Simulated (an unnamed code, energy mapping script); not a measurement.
# TiBr2 in the CdI2 structure: energy mapping under PBE+U (3 eV)

Wanted: the magnetic order of TiBr2 in the CdI2 structure, its couplings and an estimate of its ordering temperature, by PBE+U (3 eV).

Method: PBE with U = 3 eV on Ti d, ortho-atomic projectors; plane waves, U on orthogonalised atomic orbitals unless named otherwise, collinear spin, no spin–orbit coupling, in the unnamed code.

Report form: the programs' logs are mostly left out.

## Step 1: Starting point

The structure is trigonal, space group P-3m1 (No. 164). Conventional cell: a = 3.921 Å, b = 3.921 Å, c = 6.149 Å, α = 90.00°, β = 90.00°, γ = 120.00°. Ti has 6 Br at 2.72 Å nearest. Nearest to Br lie 3 Ti at 2.72 Å. CdI2 prototype, lattice guessed from radii. Farther neighbours and most contacts between anions are not listed.

This cell was built for the study (CdI2 prototype, lattice guessed from radii), not taken from an experiment; the compound need not form in this structure.

The cell was relaxed beforehand in the unnamed code under PBE with U = 2.4 eV on Ti d, ortho-atomic projectors, D3(BJ) dispersion, from parallel moments.

A Hubbard U penalises fractional filling of the shell. It raises the cost of virtual hops to the neighbours, so couplings that rest on such hops usually weaken.

## Step 2: A first run with parallel moments

One run in the crystal's own cell, under PBE with U = 2.85 eV on Ti d, ortho-atomic projectors, shows which elements keep a moment. Transition or f elements with 0.3 μB or more enter the spin model; moments induced on other atoms do not.

The input, input.yaml:

```yaml
crystal:
  lattice:
    - [3.920974148, 0.0, 0.0]
    - [-1.960487074, 3.39566322, 0.0]
    - [0.0, 0.0, 6.148506263]
  atoms:
    - { symbol: Ti, position: [0.0, 0.0, 0.0], spin: 1.0 }
    - { symbol: Br, position: [0.333333333, 0.666666667, 0.246151448] }
    - { symbol: Br, position: [0.666666667, 0.333333333, 0.753848552] }
magnetization:
  spin_polarized: true
kpoints:
  mp_grid: { grid: [8, 8, 4] }
hamiltonian:
  xc: pbe
  hubbard:
    sites: [{ species: Ti, l: d, u_eff: 2.85 }]
    projectors: ortho-atomic
scf:
  occupations: { method: fermi_dirac, width: 0.05 }
output:
  eigenvalues: true
```

Started as:

```sh
$ dft run input.yaml --threads 4 --pin off --max-ram 8192MiB --backend cpu --events-out ev --progress --plain --runs-dir out
```

Run time: 10 s. Hardware: 4 threads of Arm Neoverse V2, shared host; peak memory 0.79 GiB.

Spin moment in the sphere by atom:

| atom | spin moment in the sphere (μB) |
| --- | --- |
| Ti1 | 1.64 |
| Br2 | -0.01 |
| Br3 | -0.01 |

The run ends ferromagnetic; Ti carries the moments.

## Step 3: One set of occupation matrices for all orders

A corrected shell can settle in several orbital fillings. One parallel run, with an occupation width a fifth wider than the orders use, therefore is to supply the occupation matrices. All orders start from them.

input.yaml, the sections that differ from step 2:

```yaml
kpoints:
  mp_grid: { grid: [7, 7, 4] }
hamiltonian:
  xc: pbe
  hubbard:
    sites: [{ species: Ti, l: d, u_eff: 3.0 }]
    projectors: ortho-atomic
scf:
  occupations: { method: fermi_dirac, width: 0.06 }
# crystal, magnetization, output: as in step 2
```

Wall time 7.6 s (4 threads); peak memory 0.68 GiB; 29 s of CPU time.

Numbers from this step:

| Item | Value |
| --- | --- |
| final state | ferromagnetic |
| electrons in the corrected shells | 2.666 e |
| largest moment | 1.641 μB |

## Step 4: Parallel start in cell A (6 atoms)

Each cell gets its own parallel run on the same mesh, so that most of the mesh error cancels in the differences.

The input, input.yaml:

```yaml
crystal:
  lattice:
    - [-3.920974148, 0.0, 0.0]
    - [0.0, 0.0, -6.148506263]
    - [0.0, -6.79132644, 0.0]
  atoms:
    - { symbol: Ti, position: [0.5, 0.0, 0.5], spin: 1.0 }
    - { symbol: Ti, position: [0.0, 0.0, 0.0], spin: 1.0 }
    - { symbol: Br, position: [0.500000001, 0.753848552, 0.166666666] }
    - { symbol: Br, position: [0.0, 0.753848552, 0.666666666] }
    - { symbol: Br, position: [0.0, 0.246151448, 0.333333334] }
    - { symbol: Br, position: [0.499999999, 0.246151448, 0.833333334] }
magnetization:
  spin_polarized: true
kpoints:
  mp_grid: { grid: [6, 4, 4] }
hamiltonian:
  xc: pbe
  hubbard:
    sites:
      - { species: Ti, l: d, u_eff: 3.0 }
      - { site: 0, l: d, u_eff: 3.0, starting_ns: [{ spin: up, occupation_matrix: ti1_major }, { spin: down, occupation_matrix: ti1_minor }] }
      - { site: 1, l: d, u_eff: 3.0, starting_ns: [{ spin: up, occupation_matrix: ti1_major }, { spin: down, occupation_matrix: ti1_minor }] }
    projectors: ortho-atomic
    occupation_matrices:
      ti1_major:
        matrix:
          - [0.048, 0.0, 0.0, 0.0, 0.0]
          - [0.0, 0.563, 0.0, 0.0, -0.417]
          - [0.0, 0.0, 0.563, -0.417, 0.0]
          - [0.0, 0.0, -0.417, 0.574, 0.0]
          - [0.0, -0.417, 0.0, 0.0, 0.574]
      ti1_minor:
        matrix:
          - [0.032, 0.0, 0.0, 0.0, 0.0]
          - [0.0, 0.09, 0.0, 0.0, 0.047]
          - [0.0, 0.0, 0.09, 0.047, 0.0]
          - [0.0, 0.0, 0.047, 0.066, 0.0]
          - [0.0, 0.047, 0.0, 0.0, 0.066]
scf:
  occupations: { method: fermi_dirac, width: 0.05 }
output:
  eigenvalues: true
  write_density: true
  write_potential: true
  elf: true
  volumetric_format: npy
```

Run time: 14 s. Hardware: 4 threads; peak memory 0.73 GiB.

Spin moment in the sphere by atom:

| atom | spin moment in the sphere (μB) |
| --- | --- |
| Ti1 | 1.64 |
| Ti2 | 1.64 |
| Br3 | -0.01 |
| Br4 | -0.01 |
| Br5 | -0.01 |
| Br6 | -0.01 |

The run ends ferromagnetic.

Spin density in the bc plane at fractional x = 0.000, with atoms of Ti and Br within 0.2 Å of it.

Ten even steps from '_' (0.0 e/Å³) to '@' (1.3 e/Å³), each cell a mean:
```
%%++____________________________==
----..____________________________
__..______________________________
__________________________________
__________________________________
__________________________________
__________________________________
__________________________________
__________________________________
__________________________________
__________________________________
__________________________________
__________________________________
__________________________________
__________________________________
..____________________________..::
==..__________________________::##
@@--__________________________..##
```
Columns run along b (6.1 Å), rows up along c (6.8 Å). Atoms in or near the plane, at fractional coordinates: Ti at (0.00, 0.00), Br at (0.75, 0.67), Br at (0.25, 0.33).

ELF in the bc plane at fractional x = 0.000, with atoms of Ti and Br within 0.2 Å of it. It is the smooth field of the valence electrons, not physical close to the nuclei.

Ten even steps from '0' (0.00) to '9' (0.89), each cell a mean:
```
37300000000000044
78410000001343113
23210000025788620
11100000058999973
20000000279954896
30000000389700497
20000000289811697
10123210159988985
12577752016898862
26899996101455421
48963799400001001
58810299610000001
58831499610000001
37998998400000001
12699985100000121
31146642000000156
55101100000000168
05300000000000153
```
Columns run along b (6.1 Å), rows up along c (6.8 Å). Atoms in or near the plane, at fractional coordinates: Ti at (0.00, 0.00), Br at (0.75, 0.67), Br at (0.25, 0.33).

## Step 5: Run 2 (compensated +−; cell A, 6 atoms)

This order reverses 4 of the 6 neighbours at 3.92 Å and 0 of the 2 neighbours at 6.15 Å, counted for an average magnetic atom.

input.yaml: that of step 4 with these lines changed.

```diff
@@ -7,3 +7,3 @@
     - { symbol: Ti, position: [0.5, 0.0, 0.5], spin: 1.0 }
-    - { symbol: Ti, position: [0.0, 0.0, 0.0], spin: 1.0 }
+    - { symbol: Ti, position: [0.0, 0.0, 0.0], spin: -1.0 }
     - { symbol: Br, position: [0.500000001, 0.753848552, 0.166666666] }
@@ -22,3 +22,3 @@
       - { site: 0, l: d, u_eff: 3.0, starting_ns: [{ spin: up, occupation_matrix: ti1_major }, { spin: down, occupation_matrix: ti1_minor }] }
-      - { site: 1, l: d, u_eff: 3.0, starting_ns: [{ spin: up, occupation_matrix: ti1_major }, { spin: down, occupation_matrix: ti1_minor }] }
+      - { site: 1, l: d, u_eff: 3.0, starting_ns: [{ spin: up, occupation_matrix: ti1_minor }, { spin: down, occupation_matrix: ti1_major }] }
     projectors: ortho-atomic
```

It took 16 s on 4 threads; peak memory 0.75 GiB.

Spin moment in the sphere by atom:

| atom | spin moment in the sphere (μB) |
| --- | --- |
| Ti1 | 1.62 |
| Ti2 | -1.62 |
| Br3 | 0.00 |
| Br4 | 0.00 |
| Br5 | 0.00 |
| Br6 | 0.00 |

The run ends antiferromagnetic, 18.17 meV a magnetic atom below the parallel order of its cell.

Spin density in the bc plane at fractional x = 0.000, with atoms of Ti and Br within 0.2 Å of it.

Ten even steps from '0' (-1.3 e/Å³) to '9' (0.0 e/Å³), each cell a mean:
```
15999999999999984
56899999999999999
88999999999999999
99999999999999999
99999999999999999
99999999999999999
99999999999999999
99999999999999999
99999999999999999
99999999999999999
99999999999999999
99999999999999999
99999999999999999
99999999999999999
99999999999999999
89999999999999987
58999999999999972
06999999999999992
```
Columns run along b (6.1 Å), rows up along c (6.8 Å). Atoms in or near the plane, at fractional coordinates: Ti at (0.00, 0.00), Br at (0.75, 0.67), Br at (0.25, 0.33).

ELF in the bc plane at fractional x = 0.000, with atoms of Ti and Br within 0.2 Å of it. It is the smooth field of the valence electrons, not physical close to the nuclei.

Ten even steps from '_' (0.00) to '@' (0.89), each cell a mean:
```
--##--________________________++==
##%%--______________..--==--....--
::==::..__________::++##%%%%**::__
......____________++%%@@@@@@@@##--
::______________::##@@@@++==%%@@**
--______________--%%@@##____==@@##
::______________::%%@@%%....**@@##
..__..::--::..__..++@@@@%%%%@@%%++
..::++######++::__..**%%@@%%%%**::
::**%%@@@@@@@@**..__..==++++==::..
==%%@@**--##@@@@==________..____..
++%%%%..__::@@@@**..____________..
++%%%%--..==@@@@**..____________..
--##@@@@%%@@@@%%==______________..
..::**@@@@@@%%++..__________..::::
--....==****==::____________..==**
++++::__....________________..**%%
__++--________________________++--
```
Columns run along b (6.1 Å), rows up along c (6.8 Å). Atoms in or near the plane, at fractional coordinates: Ti at (0.00, 0.00), Br at (0.75, 0.67), Br at (0.25, 0.33).

## Step 6: Parallel start in cell B (6 atoms)

A new cell needs its own zero of energy.

This run holds the same structure in another cell (b 6.149 → 3.921 Å, c 6.791 → 12.297 Å, γ 90.0 → 120.0°).

The input, input.yaml:

```yaml
crystal:
  lattice:
    - [3.920974148, 0.0, 0.0]
    - [-1.960487074, 3.39566322, 0.0]
    - [0.0, 0.0, 12.297012526]
  atoms:
    - { symbol: Ti, position: [0.0, 0.0, 0.0], spin: 1.0 }
    - { symbol: Ti, position: [0.0, 0.0, 0.5], spin: 1.0 }
    - { symbol: Br, position: [0.333333333, 0.666666667, 0.123075724] }
    - { symbol: Br, position: [0.333333333, 0.666666667, 0.623075724] }
    - { symbol: Br, position: [0.666666667, 0.333333333, 0.376924276] }
    - { symbol: Br, position: [0.666666667, 0.333333333, 0.876924276] }
magnetization:
  spin_polarized: true
kpoints:
  mp_grid: { grid: [7, 7, 2] }
hamiltonian:
  xc: pbe
  hubbard:
    sites:
      - { species: Ti, l: d, u_eff: 3.0 }
      - { site: 0, l: d, u_eff: 3.0, starting_ns: [{ spin: up, occupation_matrix: ti1_major }, { spin: down, occupation_matrix: ti1_minor }] }
      - { site: 1, l: d, u_eff: 3.0, starting_ns: [{ spin: up, occupation_matrix: ti1_major }, { spin: down, occupation_matrix: ti1_minor }] }
    projectors: ortho-atomic
    occupation_matrices:
      ti1_major:
        matrix:
          - [0.048, 0.0, 0.0, 0.0, 0.0]
          - [0.0, 0.563, 0.0, 0.0, -0.417]
          - [0.0, 0.0, 0.563, -0.417, 0.0]
          - [0.0, 0.0, -0.417, 0.574, 0.0]
          - [0.0, -0.417, 0.0, 0.0, 0.574]
      ti1_minor:
        matrix:
          - [0.032, 0.0, 0.0, 0.0, 0.0]
          - [0.0, 0.09, 0.0, 0.0, 0.047]
          - [0.0, 0.0, 0.09, 0.047, 0.0]
          - [0.0, 0.0, 0.047, 0.066, 0.0]
          - [0.0, 0.047, 0.0, 0.0, 0.066]
scf:
  occupations: { method: fermi_dirac, width: 0.05 }
output:
  eigenvalues: true
```

Run time: 3.6 s. Hardware: 4 threads; peak memory 0.55 GiB; 13 s of CPU time.

The run ends ferromagnetic. For each magnetic atom its energy differs from the parallel run of the first cell by -0.01 meV, an error that one common reference would have brought in.

## Step 7: Compensated +− start in cell B (6 atoms)

This order reverses 0 of the 6 neighbours at 3.92 Å and 2 of the 2 neighbours at 6.15 Å, counted for an average magnetic atom.

input.yaml: that of step 6 with these lines changed.

```diff
@@ -7,3 +7,3 @@
     - { symbol: Ti, position: [0.0, 0.0, 0.0], spin: 1.0 }
-    - { symbol: Ti, position: [0.0, 0.0, 0.5], spin: 1.0 }
+    - { symbol: Ti, position: [0.0, 0.0, 0.5], spin: -1.0 }
     - { symbol: Br, position: [0.333333333, 0.666666667, 0.123075724] }
@@ -22,3 +22,3 @@
       - { site: 0, l: d, u_eff: 3.0, starting_ns: [{ spin: up, occupation_matrix: ti1_major }, { spin: down, occupation_matrix: ti1_minor }] }
-      - { site: 1, l: d, u_eff: 3.0, starting_ns: [{ spin: up, occupation_matrix: ti1_major }, { spin: down, occupation_matrix: ti1_minor }] }
+      - { site: 1, l: d, u_eff: 3.0, starting_ns: [{ spin: up, occupation_matrix: ti1_minor }, { spin: down, occupation_matrix: ti1_major }] }
     projectors: ortho-atomic
```

It took 2.1 s on 4 threads; peak memory 0.55 GiB.

The run ends antiferromagnetic, 0.07 meV a magnetic atom above the parallel order of its cell.

## Step 8: From energies to couplings

Each energy difference is a sum of couplings weighted by the pairs that the order reverses. A few near shells are fitted to the differences by least squares. Energies are those extrapolated to zero occupation width, not the free energies F.

The orders that converged (zero: parallel moments in the same cell):

| order | atoms | energy (meV a magnetic atom) | moments (μB) | moments kept as typed | opposed neighbours at 3.92, 6.15 Å |
| --- | --- | --- | --- | --- | --- |
| parallel in cell A | 6 | 0.00 | 1.64 | yes | 0, 0 |
| compensated +− in cell A | 6 | -18.17 | 1.62 | yes | 4, 0 |
| parallel in cell B | 6 | 0.00 | 1.64 | yes | 0, 0 |
| compensated +− in cell B | 6 | 0.07 | 1.64 | yes | 0, 2 |

Couplings from the energies, with E = −Σ J e·e over ordered pairs:

| pair | distance (Å) | neighbours | J (meV) |
| --- | --- | --- | --- |
| Ti–Ti | 3.92 | 6 | -2.27 |
| Ti–Ti | 6.15 | 2 | 0.0163 |

These orders cannot tell some unfitted shells from fitted ones: the value at 3.92 Å holds J(3.92) + J(6.79) + 2 J(7.29) and the value at 6.15 Å holds J(6.15) + 6 J(7.29); other unfitted shells add to the values wholly or in part. No temperature is drawn.

## Step 9: Results

* lowest order tried: compensated +− in cell A
* largest fitted value (a combination of shells), Ti–Ti at 3.92 Å: -2.27 meV

**Reading.** Of the orders tried, TiBr2 in the CdI2 structure prefers the order “compensated +− in cell A” under PBE+U (3 eV), with 4 of 6 neighbours at 3.92 Å and 0 of 2 neighbours at 6.15 Å opposed. Orders that were not tried, spirals among them, may lie lower. The largest fitted value is -2.3 meV, at 3.92 Å. It is a combination of shells that these orders cannot split, so neither its size nor its sign can be laid on that pair alone. The orders also reverse pairs at 6.79 and 7.29 Å, which are not fitted, so the fitted values hold their part too. No fitted order reverses the pairs at 7.84 Å, so their coupling is unknown and is set to zero in the model. 2 energy differences fix 2 couplings with none to spare, so the fit tests nothing. In the fitted orders moments change by up to 1.3 % against the parallel run of the same cell, so their size stays put. With a near shell that the orders cannot separate, no temperature is given. The cell was built from a prototype and relaxed; a distortion that needs a larger cell, or another structure that the compound may prefer, is not captured.

[Logs and program files are shortened in this print: banners, set-up blocks, solver, clock and traceback lines can be left out without a mark of their own.]

[Logs are printed without paths, hosts, clocks, repeated set-up lines and the standing remarks that a program may print on its own settings, such as how far it seeks lower states.]

[Hosts, paths, dates, database ids (printed as entryN), source tags and the programs' standing remarks are cut or masked in the printed files.]

[Where a cell is said to come from a database of computed structures, the database is the Materials Project.]
